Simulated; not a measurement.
## LaYN2 (built on the sites of a database entry of LaN): the cell at rest

Wanted: the relaxed cell of LaYN2 (built on the sites of a database entry of LaN).

Method: DFT PBEsol, scalar-relativistic, plane waves, PAW.

This is a report of a sequence of runs, with most program output left out.

The structure was built from a prototype and need not be the compound's stable phase.

**1. Starting point**

The structure is tetragonal, space group P4mm (No. 99). The conventional cell has a = 4.323 Å, b = 4.323 Å, c = 3.642 Å, α = 90.00°, β = 90.00°, γ = 90.00°. La has 4 N at 2.36 Å nearest. Nearest to Y lie 4 N at 2.36 Å. Nearest to N lie 2 La at 2.36 Å and 2 Y at 2.36 Å. Farther neighbours and most contacts between anions are not listed.

As a file:

```
La Y N
1.0
     4.32342    0.00000    0.00000
     0.00000    4.32342    0.00000
     0.00000    0.00000    3.64232
La Y N
1 1 2
Direct
  0.50000 0.00000 0.26149
  0.00000 0.50000 0.73851
  0.50000 0.50000 0.00000
  0.00000 0.00000 0.00000
```

**2. A coarse first look**

First a cheap look: the gap decides the mesh and the occupations, the pressure tells how far the cell has to move.

File input.yaml:

```yaml
crystal:
  lattice:
    - [4.32342, 0.0, 0.0]
    - [0.0, 4.32342, 0.0]
    - [0.0, 0.0, 3.64232]
  atoms:
    - { symbol: La, position: [0.5, 0.0, 0.26149] }
    - { symbol: "Y", position: [0.0, 0.5, 0.73851] }
    - { symbol: "N", position: [0.5, 0.5, 0.0] }
    - { symbol: "N", position: [0.0, 0.0, 0.0] }
kpoints:
  mp_grid: { grid: [4, 4, 6] }
hamiltonian:
  xc: pbesol
scf:
  occupations: { method: gaussian, width: 0.1 }
output:
  forces: true
  stress: true
  eigenvalues: true
```

Command:

```console
$ dft run input.yaml --threads 8 --pin off --max-ram 14336MiB --backend cpu --events-out ev --progress --plain --runs-dir out
```

The job ended after 0.84 s (8 threads of Arm Neoverse V1, shared host; peak memory 0.45 GiB).

A gap read on the k-mesh alone can miss the band edges.

This step gave:

| Quantity | Value |
| --- | --- |
| pressure | -3.060 GPa |
| gap on the k-mesh | 1.250 eV |
| volume per atom | 17.02 Å³ |
| direct gap on mesh | 1.418 eV |

The coarse mesh shows a gap of 1.25 eV and a pressure of -3.1 GPa.

**3. Coarse relaxation**

The start is far from rest, so a relaxation with loose tolerances brings it close first.

input.yaml, as its differences from that of step 2:

```diff
@@ -11,3 +11,3 @@
 kpoints:
-  mp_grid: { grid: [4, 4, 6] }
+  mp_grid: { grid: [6, 6, 6] }
 hamiltonian:
@@ -20 +20,6 @@
   eigenvalues: true
+relax:
+  adjacent_minimum: "off"
+  f_tol: 0.05
+  max_steps: 80
+  cell: { stress_tol: 0.5 }
```

The job ended after 7.3 s (8 threads; peak memory 0.53 GiB; 49 s of CPU time).

Step by step:

```csv
step,energy less that of the first step (eV),largest force component (eV/Å),pressure (GPa),volume (Å³)
1,0.0000,1.2464,-2.99,68.08
2,-0.1111,0.8191,3.00,65.11
3,-0.1126,0.9307,-2.40,66.17
4,-0.1634,0.0557,1.42,65.15
5,-0.1655,0.0141,0.01,66.23
6*,-0.1628,0.0139,-0.06,66.23
```

Relaxation steps marked * repeat the geometry before them on a plane-wave basis chosen anew for their cell, so energy and pressure can jump there.

The run keeps the 8 symmetry operations that it works with, so distortions that break them were not tested.

```csv
"conventional cell, symmetrised",before,after,change
a (Å),4.323,4.315,-0.2 %
b (Å),4.323,4.315,-0.2 %
c (Å),3.642,3.557,-2.4 %
volume (Å³/atom),17.02,16.56,-2.7 %
```

The atoms that moved most (Å, as changes of fractional coordinates times the final cell):

```csv
atom,dx,dy,dz,length
Y2,0.000,0.000,0.090,0.090
N3,0.000,0.000,-0.076,0.076
N4,0.000,0.000,-0.076,0.076
La1,0.000,0.000,0.063,0.063
```

The relaxed structure:

```
La Y N
1.0
     4.31515    0.00000    0.00000
     0.00000    4.31515    0.00000
     0.00000    0.00000    3.55660
La Y N
1 1 2
Direct
  0.50000 0.00000 0.27922
  0.00000 0.50000 0.76377
  0.50000 0.50000 0.97850
  0.00000 0.00000 0.97850
```

Numbers from this step:

```
pressure           : -0.05678 GPa
gap on the k-mesh  : 1.028 eV
volume per atom    : 16.56 Å³
direct gap on mesh : 1.398 eV
```

In this step the volume went from 17.02 to 16.56 Å³/atom.

**4. Relaxation**

The cell and atoms are relaxed, since residual forces and stress would shift the frequencies.

File input.yaml:

```yaml
crystal:
  lattice:
    - [4.3151531577, 0.0, 0.0]
    - [0.0, 4.3151531577, 0.0]
    - [0.0, 0.0, 3.5565981482]
  atoms:
    - { symbol: La, position: [0.5, 0.0, 0.2792221188] }
    - { symbol: "Y", position: [0.0, 0.5, 0.7637720335] }
    - { symbol: "N", position: [0.5, 0.5, -0.0214970761] }
    - { symbol: "N", position: [0.0, 0.0, -0.0214970761] }
kpoints:
  mp_grid: { grid: [6, 6, 6] }
hamiltonian:
  xc: pbesol
scf:
  occupations: { method: gaussian, width: 0.02 }
output:
  forces: true
  stress: true
  eigenvalues: true
relax:
  adjacent_minimum: "off"
  f_tol: 0.005
  max_steps: 80
  cell: { stress_tol: 0.05 }
```

The job ended after 4.6 s (8 threads; peak memory 0.53 GiB; 30 s of CPU time).

Step by step:

```csv
step,energy less that of the first step (eV),largest force component (eV/Å),pressure (GPa),volume (Å³)
1,0.0000,0.0139,-0.06,66.23
2,-0.0004,0.0107,0.08,65.98
3,-0.0002,0.0008,-0.02,66.13
4*,-0.0001,0.0008,-0.02,66.13
```

Relaxation steps marked * repeat the geometry before them on a plane-wave basis chosen anew for their cell, so energy and pressure can jump there. Relaxation step 2 was tried and not accepted.

The run keeps the 8 symmetry operations that it works with, so distortions that break them were not tested.

```csv
"conventional cell, symmetrised",before,after,change
a (Å),4.315,4.315,-0.0 %
b (Å),4.315,4.315,-0.0 %
c (Å),3.557,3.552,-0.1 %
volume (Å³/atom),16.56,16.53,-0.1 %
```

Final coordinates:

```xyz
4
Lattice="4.3145 0.0000 0.0000 0.0000 4.3145 0.0000 0.0000 0.0000 3.5524" Properties=species:S:1:pos:R:3 pbc="T T T"
La    2.1573    0.0000    0.9933
Y     0.0000    2.1573    2.7105
N     2.1573    2.1573   -0.0757
N     0.0000    0.0000   -0.0757
```

This step gave:

```yaml
pressure: -0.02168 GPa
gap_on_the_k_mesh: 1.037 eV
volume_per_atom: 16.53 Å³
direct_gap_on_mesh: 1.410 eV
```

In this step the volume went from 16.56 to 16.53 Å³/atom.

**5. Tight relaxation**

Phonons need a cell at rest on their own settings, so the relaxation is repeated with tight tolerances on forces and stress on the k mesh and occupations of the first response run.

File input.yaml:

```yaml
crystal:
  lattice:
    - [4.3145484254, 0.0, 0.0]
    - [0.0, 4.3145484254, 0.0]
    - [0.0, 0.0, 3.55241203]
  atoms:
    - { symbol: La, position: [0.5, 0.0, 0.2796178452] }
    - { symbol: "Y", position: [0.0, 0.5, 0.7630007448] }
    - { symbol: "N", position: [0.5, 0.5, -0.021309295] }
    - { symbol: "N", position: [0.0, 0.0, -0.021309295] }
kpoints:
  mp_grid: { grid: [6, 6, 6] }
hamiltonian:
  xc: pbesol
scf:
  occupations: { method: fixed }
output:
  forces: true
  stress: true
  eigenvalues: true
relax:
  adjacent_minimum: "off"
  f_tol: 0.001
  max_steps: 60
  cell: { stress_tol: 0.01 }
```

It took 4.5 s on 8 threads; peak memory 0.53 GiB.

Little changed from the start: no atom moved by 0.005 Å and no cell edge by 0.1 %.

Numbers from this step:

```
pressure           : -2.39e-4 GPa
gap on the k-mesh  : 1.038 eV
volume per atom    : 16.52 Å³
direct gap on mesh : 1.413 eV
```

The largest force component left is 0.79 meV/Å and the pressure is 0.000 GPa, within the tolerances set. The cell now holds 16.52 Å³/atom.

**6. Outcome**

| Property | Result |
| --- | --- |
| space group after relaxation (within 0.01 Å) | P4mm |
| lattice constant a | 4.314 Å |
| lattice constant b | 4.314 Å |
| lattice constant c | 3.551 Å |
| volume per atom | 16.5 Å³ |
| gap on the k-mesh | 1.04 eV |

In words: The largest force component left is 0.79 meV/Å and the pressure is 0.000 GPa, within the tolerances set. The cell now holds 16.52 Å³/atom. The relaxation keeps the symmetry of its start, so it says nothing on stability against lower symmetry. Spin-orbit coupling is left out, which can matter for the heavy elements here. The starting cell was built on a prototype and not taken from a measurement, so the phase need not exist.

[Logs are printed without paths, hosts, clocks, repeated set-up lines and the standing remarks that a program may print on its own settings, such as how far it seeks lower states.]

[Hosts, paths, dates, database ids (printed as entryN), source tags and the programs' standing remarks are cut or masked in the printed files.]
